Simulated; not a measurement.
# Stack of 1T-BiSI under bismuthene, shifted by two thirds of the diagonal in a perpendicular field

Wanted: the out-of-plane response of the stack of 1T-BiSI under bismuthene, shifted by two thirds of the diagonal. A positive field points along +c.

Main program and level: unnamed code; plane-wave DFT, PBE-D3(BJ), built-in PAW, in the first sound run; inputs show where later runs differ.

**1. The structure**

The cell holds 5 atoms: 1 I, 3 Bi and 1 S. Cell: a = 4.288 Å, b = 4.288 Å, c = 46.411 Å, α = 90.0°, β = 90.0°, γ = 120.0°. Regions: layer 1: 1T-BiSI, 3 atoms (1 I, 1 Bi and 1 S); layer 2: bismuthene, 2 atoms (2 Bi). Vacuum lies along c.

**2. Relaxing the slab**

The starting cell is a guess, so the in-plane lattice and the atoms are relaxed first, with the slab cut off from its images along the normal.

Input file input.yaml:

```yaml
crystal:
  lattice:
    - [4.2885, 0.0, 0.0]
    - [-2.14425, 3.7139499441, 0.0]
    - [0.0, 0.0, 46.4112880067]
  atoms:
    - { symbol: I, position: [0.6666666667, 0.3333333333, 0.4169244344] }
    - { symbol: Bi, position: [0.0, 0.0, 0.4567674385] }
    - { symbol: S, position: [0.3333333333, 0.6666666667, 0.4809452391] }
    - { symbol: Bi, position: [0.3333333333, 0.6666666667, 0.5455846863] }
    - { symbol: Bi, position: [0.0, 0.0, 0.5830755656] }
  periodic: [true, true, false]
kpoints:
  mp_grid: { grid: [12, 12, 1] }
hamiltonian:
  xc: pbe
  dispersion: d3bj
scf:
  occupations: { method: fermi_dirac, width: 0.05 }
  convergence: { dr2_threshold: 1.0e-09 }
relax:
  f_tol: 0.004
  max_steps: 90
  cell: {}
output:
  write_potential: true
  write_density: true
  volumetric_format: npy
```

Started as:

```bash
dft run input.yaml --threads 4 --pin off --max-ram 6144MiB --backend cpu --events-out ev --progress --plain --runs-dir out
```

Numbers of over 12 decimals in the logs are rounded to 6 here.

What it wrote:

```text
Warning: relax.cell: scf.convergence.dr2_threshold = 1e-9 eV is looser than the 1.5939317223e-10 eV advised for a relaxation that steers and ends on the stress (1e-10 eV for each atom of the cell: 5, times the square of relax.cell.stress_2d_tol = 0.05 N/m over 17.7 Å (the atoms' height at the walk's start and 5 Å past either face), 2.823e-2 GPa, over a crystal's default 0.05). What an SCF threshold leaves in a stress goes as its square root, and in the free energy as the threshold itself, and one threshold admits the most on a small cell: [figures from the program's tests cut] Set scf.convergence.dr2_threshold to 1.5939317223e-10 eV or tighter. [rest of the remark cut]
Engine: dft, x86_64-unknown-linux-gnu
Pseudopotentials: kind: paw
Pseudopotential: I, paw, valence charge 17, recommended cutoff 420 eV (normal), I.paw
Pseudopotential: Bi, paw, valence charge 15, recommended cutoff 420 eV (normal), Bi.paw
Pseudopotential: S, paw, valence charge 6, recommended cutoff 420 eV (normal), S.paw
Functional definition: PBE
  parameter kappa = 0.804
  parameter beta = 0.066725
  exchange = pbe_x(kappa = kappa, mu = beta*pi^2/3)
  correlation = pbe_c(beta = beta)
Crystal: 5 atoms, lattice volume = 739.205 Å³
Basis set: ecut = 420 eV, 14417 PW (Γ), exchange–correlation on 60×60×640 points (8 copies of the dense FFT grid, shifted against one another)
Bands: 41, of which v1, the nominal top of the filled ones, is band 34 counted from 1 (33 counted from 0)
Symmetry: 6 space group operations
Space group: P3m1 (ITA 156), of the structure as read, at distance tolerance 9.0e-5 Å
k-points: 19 of 144 (time reversal used)
Non-local potential: I, projectors of the file, l = 0: 2, l = 1: 2, l = 2: 2, l = 3: 2
Non-local potential: Bi, projectors of the file, l = 0: 2, l = 1: 2, l = 2: 2, l = 3: 2
Non-local potential: S, projectors of the file, l = 0: 2, l = 1: 2, l = 2: 2
PAW form: soft (Blöchl's): semilocal exchange-correlation on the pseudo side does not see the compensation charge
PAW one-centre angular grid: I, 590 points (default); XC on 64 Gauss nodes
PAW one-centre angular grid: Bi, 590 points (default); XC on 64 Gauss nodes
PAW one-centre angular grid: S, 110 points (default); XC on 64 Gauss nodes
Initial density: superposition of atomic densities (neutral atoms: chi_scale 0, normalization atom), corrected by the library's trained network
Initial wavefunctions: pseudopotential atomic-orbital guess
Functional: x = pbe(κ = 0.804, μ = 0.219515), c = pbe(β = 0.066725)
SCF iter   1: F=—  HF=-45606.561435 eV  |F-HF|=—  |Δ(HF+E_count)|=         —  Δρ=1.10e-3  dr2=4.92e-2  ethr=1.77e-3  ⟨swp⟩=18.4  Hψ=5429  notcnv=0  defer=1
preconditioner: auto → LDOS  [metal: Δε(μ)=0.069 eV  Ē_g=8.271 eV  σ=0.050 eV  W_gap=0.32  n_scr=92 (ndim 8)  ℏωp=7.1 eV  f_vac=0.746  D(μ)=1.45/eV (n_scr^D=8)  β→1.0]
SCF iter   2: F=—  HF=-45606.571452 eV  |F-HF|=—  |Δ(HF+E_count)|=   1.00e-2  Δρ=1.41e-3  dr2=1.24e-1  ethr=7.24e-5  ⟨swp⟩=4.3  Hψ=2078  notcnv=0  defer=15
SCF iter   3: F=—  HF=-45606.558982 eV  |F-HF|=—  |Δ(HF+E_count)|=   1.25e-2  Δρ=3.64e-4  dr2=4.73e-3  ethr=7.24e-5  ⟨swp⟩=3.4  Hψ=1754  notcnv=0  defer=15
SCF iter   4: F=—  HF=-45606.558375 eV  |F-HF|=—  |Δ(HF+E_count)|=   6.07e-4  Δρ=1.17e-4  dr2=3.35e-4  ethr=6.96e-6  ⟨swp⟩=3.0  Hψ=1491  notcnv=0  defer=15
SCF iter   5: F=—  HF=-45606.558328 eV  |F-HF|=—  |Δ(HF+E_count)|=   4.72e-5  Δρ=2.59e-5  dr2=1.60e-5  ethr=4.93e-7  ⟨swp⟩=2.9  Hψ=1482  notcnv=0  defer=15
SCF iter   6: F=—  HF=-45606.558347 eV  |F-HF|=—  |Δ(HF+E_count)|=   1.90e-5  Δρ=1.03e-5  dr2=2.16e-6  ethr=2.35e-8  ⟨swp⟩=3.7  Hψ=1803  notcnv=0  defer=15
SCF iter   7: F=—  HF=-45606.558108 eV  |F-HF|=—  |Δ(HF+E_count)|=   2.39e-4  Δρ=3.01e-6  dr2=6.84e-8  ethr=3.17e-9  ⟨swp⟩=2.3  Hψ=1340  notcnv=0  defer=15
SCF iter   8: F=—  HF=-45606.558108 eV  |F-HF|=—  |Δ(HF+E_count)|=   2.64e-7  Δρ=9.20e-7  dr2=1.44e-8  ethr=1.01e-10  ⟨swp⟩=3.0  Hψ=1573  notcnv=0  defer=15
SCF iter   9: F=-45606.558108 eV  HF=-45606.558108 eV  |F-HF|=4.70e-9  |Δ(HF+E_count)|=   7.37e-9  Δρ=2.43e-7  dr2=4.73e-10  ethr=1.47e-12  ⟨swp⟩=10.3  Hψ=7082  notcnv=0
SCF 1 converged in 9 iterations: F = -45606.558108 eV  dr2 = 4.73e-10
  greatest PAW one-centre occupation: 0.999 electrons in one spin orbital (limit 2), on the I atom at site 0 (counted from 0), in its partial waves of l = 2
relax step   1: F+E_penalty+E_count = -45606.55810805 eV  Δ(F+E_penalty+E_count) = +0.000e0 eV  max|allowed force component| = 1.199e0 eV/Å  Δτ_max = 0.0000 Å  P = +2.243 N/m  Ω = 739.205 Å³  fix = [c, alpha, beta]  reactions: c +0.000 N/m  (9 SCF iters, accepted)
Crystal: 5 atoms, lattice volume = 744.749 Å³
Basis set: ecut = 420 eV, 14465 PW (Γ), exchange–correlation on 60×60×640 points (8 copies of the dense FFT grid, shifted against one another)
Initial density: handed on by an earlier stage of this run
Initial wavefunctions: those handed on with the density
iter 1 solved again at ethr=1.32e-4 eV; its pass at ethr=3.10e-3 eV (dr2=8.94e-2 eV) is discarded
SCF iter   1: F=—  HF=-45606.787644 eV  |F-HF|=—  |Δ(HF+E_count)|=         —  Δρ=2.06e-3  dr2=8.61e-2  ethr=1.32e-4  ⟨swp⟩=2.8  Hψ=5156  notcnv=0
preconditioner: auto → LDOS  [metal: Δε(μ)=0.064 eV  Ē_g=8.127 eV  σ=0.050 eV  W_gap=0.29  n_scr=92 (ndim 8)  ℏωp=7.0 eV  f_vac=0.739  D(μ)=1.37/eV (n_scr^D=8)  β→1.0]
SCF iter   2: F=—  HF=-45606.807865 eV  |F-HF|=—  |Δ(HF+E_count)|=   2.02e-2  Δρ=1.94e-3  dr2=2.97e-1  ethr=1.27e-4  ⟨swp⟩=6.7  Hψ=2257  notcnv=0  defer=3  recentre
SCF iter   3: F=—  HF=-45606.779443 eV  |F-HF|=—  |Δ(HF+E_count)|=   2.84e-2  Δρ=8.58e-4  dr2=1.71e-2  ethr=1.27e-4  ⟨swp⟩=4.8  Hψ=1892  notcnv=0  defer=10
SCF iter   4: F=—  HF=-45606.777743 eV  |F-HF|=—  |Δ(HF+E_count)|=   1.70e-3  Δρ=8.68e-5  dr2=6.78e-5  ethr=2.52e-5  ⟨swp⟩=2.6  Hψ=1113  notcnv=0  defer=15
SCF iter   5: F=—  HF=-45606.777718 eV  |F-HF|=—  |Δ(HF+E_count)|=   2.56e-5  Δρ=2.75e-5  dr2=1.51e-5  ethr=9.97e-8  ⟨swp⟩=3.8  Hψ=1803  notcnv=0  defer=16
SCF iter   6: F=—  HF=-45606.777722 eV  |F-HF|=—  |Δ(HF+E_count)|=   4.19e-6  Δρ=9.36e-6  dr2=5.90e-7  ethr=2.21e-8  ⟨swp⟩=2.9  Hψ=1496  notcnv=0  defer=15
SCF iter   7: F=—  HF=-45606.777483 eV  |F-HF|=—  |Δ(HF+E_count)|=   2.39e-4  Δρ=3.12e-6  dr2=1.07e-7  ethr=8.68e-10  ⟨swp⟩=3.1  Hψ=1651  notcnv=0  defer=15
SCF iter   8: F=—  HF=-45606.777483 eV  |F-HF|=—  |Δ(HF+E_count)|=   1.45e-7  Δρ=8.55e-7  dr2=1.19e-8  ethr=1.57e-10  ⟨swp⟩=3.1  Hψ=1499  notcnv=0  defer=15
SCF iter   9: F=—  HF=-45606.777483 eV  |F-HF|=—  |Δ(HF+E_count)|=   2.26e-8  Δρ=2.86e-7  dr2=1.46e-9  ethr=1.75e-11  ⟨swp⟩=3.2  Hψ=1489  notcnv=0  defer=15
[...]
relax step   4: F+E_penalty+E_count = -45606.96848366 eV  Δ(F+E_penalty+E_count) = -6.547e-2 eV  max|allowed force component| = 3.608e-1 eV/Å  Δτ_max = 0.1952 Å  P = -0.832 N/m  Ω = 709.591 Å³  energy of the carried Pulay correction = +1.086e-3 eV  fix = [c, alpha, beta]  reactions: c -0.000 N/m  (11 SCF iters, accepted)
[...]
relax step   5: F+E_penalty+E_count = -45606.98890664 eV  Δ(F+E_penalty+E_count) = -2.042e-2 eV  max|allowed force component| = 8.243e-2 eV/Å  Δτ_max = 0.0726 Å  P = -0.036 N/m  Ω = 704.587 Å³  energy of the carried Pulay correction = +1.273e-3 eV  fix = [c, alpha, beta]  reactions: c -0.000 N/m  (10 SCF iters, accepted)
[...]
relax step   6: F+E_penalty+E_count = -45606.99171765 eV  Δ(F+E_penalty+E_count) = -2.811e-3 eV  max|allowed force component| = 5.465e-2 eV/Å  Δτ_max = 0.0534 Å  P = +0.041 N/m  Ω = 704.084 Å³  energy of the carried Pulay correction = +1.292e-3 eV  fix = [c, alpha, beta]  reactions: c +0.000 N/m  (11 SCF iters, accepted)
[...]
relax step   7: F+E_penalty+E_count = -45606.99201677 eV  Δ(F+E_penalty+E_count) = -2.991e-4 eV  max|allowed force component| = 4.503e-3 eV/Å  Δτ_max = 0.0084 Å  P = +0.011 N/m  Ω = 704.793 Å³  energy of the carried Pulay correction = +1.266e-3 eV  fix = [c, alpha, beta]  reactions: c +0.000 N/m  (9 SCF iters, accepted)
[...]
relax step   8: F+E_penalty+E_count = -45606.99201937 eV  Δ(F+E_penalty+E_count) = -2.607e-6 eV  max|allowed force component| = 5.704e-4 eV/Å  Δτ_max = 0.0023 Å  P = +0.000 N/m  Ω = 704.916 Å³  energy of the carried Pulay correction = +1.261e-3 eV  fix = [c, alpha, beta]  reactions: c +0.000 N/m  (8 SCF iters, accepted)
Initial wavefunctions: pseudopotential atomic-orbital guess (no wavefunctions were taken with the density)
iter 1 solved again at ethr=3.72e-6 eV; its pass at ethr=3.10e-3 eV (dr2=2.53e-3 eV) is discarded
SCF iter   1: F=—  HF=-45606.991001 eV  |F-HF|=—  |Δ(HF+E_count)|=         —  Δρ=2.79e-5  dr2=1.09e-6  ethr=3.72e-6  ⟨swp⟩=4.4  Hψ=7659  notcnv=0
eigensolver tolerance schedule: the retry pair's looser diagonalisation over-reported the residual by 2318.10 of it (diagonalisation noise at an unbounded share of the residual, at the tolerance the schedule requests for it); recorded, not acted on — ethr = c·dr2/N_el stays at c = 1.0e-1
preconditioner: auto → LDOS  [metal: Δε(μ)=0.095 eV  Ē_g=7.945 eV  σ=0.050 eV  W_gap=0.44  n_scr=80 (ndim 8)  ℏωp=7.2 eV  f_vac=0.720  D(μ)=0.83/eV (n_scr^D=6)  β→1.0]
SCF iter   2: F=—  HF=-45606.990769 eV  |F-HF|=—  |Δ(HF+E_count)|=   2.32e-4  Δρ=7.63e-6  dr2=3.12e-7  ethr=1.60e-9  ⟨swp⟩=6.1  Hψ=2930  notcnv=0
SCF iter   3: F=—  HF=-45606.990769 eV  |F-HF|=—  |Δ(HF+E_count)|=   8.46e-8  Δρ=2.31e-6  dr2=1.97e-7  ethr=4.59e-10  ⟨swp⟩=2.6  Hψ=1456  notcnv=0
SCF iter   4: F=—  HF=-45606.990769 eV  |F-HF|=—  |Δ(HF+E_count)|=   1.57e-8  Δρ=1.13e-6  dr2=1.03e-7  ethr=2.89e-10  ⟨swp⟩=3.2  Hψ=1234  notcnv=0
SCF iter   5: F=—  HF=-45606.990769 eV  |F-HF|=—  |Δ(HF+E_count)|=   6.34e-9  Δρ=5.20e-7  dr2=1.21e-8  ethr=1.52e-10  ⟨swp⟩=1.8  Hψ=910  notcnv=0
SCF iter   6: F=—  HF=-45606.990769 eV  |F-HF|=—  |Δ(HF+E_count)|=  1.31e-10  Δρ=1.88e-7  dr2=1.95e-9  ethr=1.78e-11  ⟨swp⟩=3.3  Hψ=1484  notcnv=0
SCF iter   7: F=-45606.990769 eV  HF=-45606.990769 eV  |F-HF|=7.35e-10  |Δ(HF+E_count)|=  5.89e-10  Δρ=5.59e-8  dr2=4.19e-11  ethr=1.47e-12  ⟨swp⟩=16.6  Hψ=6207  notcnv=0
SCF 9 converged in 7 iterations: F = -45606.990769 eV  dr2 = 4.19e-11
relax step   9: F+E_penalty+E_count = -45606.99076888 eV  Δ(F+E_penalty+E_count) = +1.250e-3 eV  max|allowed force component| = 6.706e-4 eV/Å  Δτ_max = 0.0000 Å  P = -0.000 N/m  Ω = 704.916 Å³  fix = [c, alpha, beta]  reactions: c -0.000 N/m  stress off target by 2.94e-6 N/m on what of the cell is left free  SCF on the basis re-selected at this cell (its energy is not comparable with the rows above)  (7 SCF iters)
basis re-selected at this cell: Δ(F+E_penalty+E_count) = +1.250e-3 eV, ΔP = -0.000 N/m vs the last step (what re-selecting the basis moved, of the pressure what is left beyond the Pulay correction that the steps carried, after the strain that the cell walked since its last selection, with what the two solves' SCF thresholds leave and, on support functions, any second-order correction that the steps lacked; it is no m [...]
WARN: The output density's exchange-correlation potential varies sharply where the density is thin. Do not read a vacuum level from v_tot or v_xc, or from such a field of the output density. On a cell that repeats whose density bears no net charge and no dipole along the vacuum's axis use v_es (v_loc + v_h of the components); under efield.dipole_correction with no amplitude use v_es + v_field, which holds any externa [...]
SCF converged after 7 iterations
Free energy (F): -45606.990769 eV
Harris-Foulkes:  -45606.990769 eV  (|F-HF|=7.35e-10)
Internal energy: -45606.984037 eV  (E = F + TS)
E sigma→0 (E₀):  -45606.987403 eV
Entropy (-TS):   -0.006732 eV (-1.346 meV/atom)
Fermi energy:    -3.974921 eV
--- Per-component energies (eV) ---
  E_band       = -1603.470177
  E_kinetic    = 1199.799523
  E_local      = -216149.000095  (includes V_loc(G=0)·N_el)
  E_nonlocal   = 1618.272048
  E_hartree    = 106826.556057
  E_xc         = -678.217617
  E_vxc        = -647.254766  (∫ρ·V_xc dr)
  E_paw        = -37405.000759  (= ΣΔE_a)
  E_vpaw       = -1278.398615  (= ΣTr[D̂ρ^β])
  E_aug_tail   = -0.001305  (compensation charges beyond the density's cutoff)
  E_ewald      = 98982.026177
  E_disp       = -1.418067  (pairwise vdW)
  E_smearing   = -0.006732  (= −TS)
  E_closure    = 0.000000  (closes the sum)
  Σ components = -45606.990769   (vs F -45606.990769, Δ=0.00e0)
--- Forces (eV/Å), atoms counted from 1 ---
  atom   1  I      0.00000000    -0.00000000    -0.00057350
  atom   2  Bi     0.00000000    -0.00000000    -0.00065912
  atom   3  S      0.00000000     0.00000000     0.00067075
  atom   4  Bi     0.00000000    -0.00000000     0.00019519
  atom   5  Bi     0.00000000     0.00000000     0.00036725
  max |Σ_I F_I| component: 5.64e-7 eV/Å
--- 2D stress c σ (N/m, compression-positive) ---
       -0.000003      -0.000000      -0.000000
       -0.000000      -0.000003       0.000000
       -0.000000       0.000000      -0.000000
  P = ½ c Tr σ = -0.0000 N/m
--- Band table (eV; the first three rows and the last of 19) ---
  k-point 0: bands = [... 30 lower, -6.3596, -4.9885, -4.1141, -3.8587, -3.8587, -3.2019, -3.2019, -3.0681, ... 3 higher]
  k-point 1: bands = [... 30 lower, -6.3753, -5.0089, -4.6693, -4.0332, -3.9380, -3.1643, -3.0923, -2.4292, ... 3 higher]
  k-point 2: bands = [... 30 lower, -6.2420, -5.7850, -4.9569, -4.4215, -3.8086, -2.8603, -2.8222, -2.6724, ... 3 higher]
  k-point 18: bands = [... 30 lower, -7.1457, -6.4531, -6.2545, -6.1772, -3.1719, -2.4985, -2.2016, -2.0612, ... 3 higher]
  the weakly bound empty levels are not read free of the cell's end (no_gap_told)
--- Relaxed structure (8 steps of the walk, 8 accepted, 1 SCFs on fresh bases) ---
  F+E_penalty+E_count = -45606.99076888 eV   max|allowed force component| = 6.706e-4 eV/Å   (the final SCF, on the basis selected at the relaxed cell)
  cell:  # Å, volume = 704.9164 Å³
    - [4.187855, 0.0, 0]
    - [-2.093928, 3.626789, 0]
    - [0, 0, 46.4112880067]
  atoms:
    - { symbol: I, position: [0.666667, 0.333333, 0.403434] }
    - { symbol: Bi, position: [-1.4802973661453342e-17, -3.3306690739077814e-17, 0.449771] }
    - { symbol: S, position: [0.333333, 0.666667, 0.478496] }
    - { symbol: Bi, position: [0.333333, 0.666667, 0.556345] }
    - { symbol: Bi, position: [-1.480297366145334e-17, -3.330669073907781e-17, 0.595251] }
```

Run time: 48 s. Hardware: 4 threads of AMD EPYC 9R45, shared host; peak memory 1.4 GiB.

Relaxation path:

```csv
step,energy less that of the first step (eV),largest force component (eV/Å),volume (Å³)
1,0.0000,1.1986,739.21
2,-0.2194,0.3504,744.75
3,-0.3449,0.3704,734.07
4,-0.4104,0.3608,709.59
5,-0.4308,0.0824,704.59
6,-0.4336,0.0546,704.08
7,-0.4339,0.0045,704.79
8,-0.4339,0.0006,704.92
9*,-0.4327,0.0007,704.92
```

Relaxation steps marked * repeat the geometry before them on a plane-wave basis chosen anew for their cell, so energy and pressure can jump there.

Forces are held to the 6 operations that the run works with; a distortion that breaks them can't arise in this run.

```csv
cell as run,before,after,change
a (Å),4.288,4.188,-2.3 %
b (Å),4.288,4.188,-2.3 %
```

The atoms that moved most (Å, along periodic axes as changes of fractional coordinates times the final cell, across vacuum about the mean position):

```csv
atom,dx,dy,dz,length
I1,0.000,0.000,-0.626,0.626
Bi5,0.000,0.000,0.565,0.565
Bi4,0.000,0.000,0.499,0.499
Bi2,0.000,0.000,-0.325,0.325
S3,0.000,0.000,-0.114,0.114
```

Final coordinates:

```cif
data_structure
_symmetry_space_group_name_H-M 'P 1'
_symmetry_Int_Tables_number 1
_cell_length_a 4.1879
_cell_length_b 4.1879
_cell_length_c 46.4113
_cell_angle_alpha 90.000
_cell_angle_beta 90.000
_cell_angle_gamma 120.000
_cell_volume 704.92
loop_
_atom_site_label
_atom_site_type_symbol
_atom_site_fract_x
_atom_site_fract_y
_atom_site_fract_z
_atom_site_occupancy
I1 I 0.66667 0.33333 0.40343 1
Bi2 Bi 0.00000 0.00000 0.44977 1
S3 S 0.33333 0.66667 0.47850 1
Bi4 Bi 0.33333 0.66667 0.55634 1
Bi5 Bi 0.00000 0.00000 0.59525 1
```

This step gave:

| Item | Value |
| --- | --- |
| energy at zero smearing | -45606.9874 eV |

The lattice constant a goes from 4.288 to 4.188 Å.

[end of part 1 of 3]

[Logs are printed without paths, hosts, clocks, repeated set-up lines and the standing remarks that a program may print on its own settings, such as how far it seeks lower states.]

[Hosts, paths, dates, database ids (printed as entryN), source tags and the programs' standing remarks are cut or masked in the printed files.]

[Maps of the electrostatic potential energy from the program leave out the sawtooth potential of an applied field or a dipole correction, so their vacuum need not be flat; planar profiles and work functions include it.]
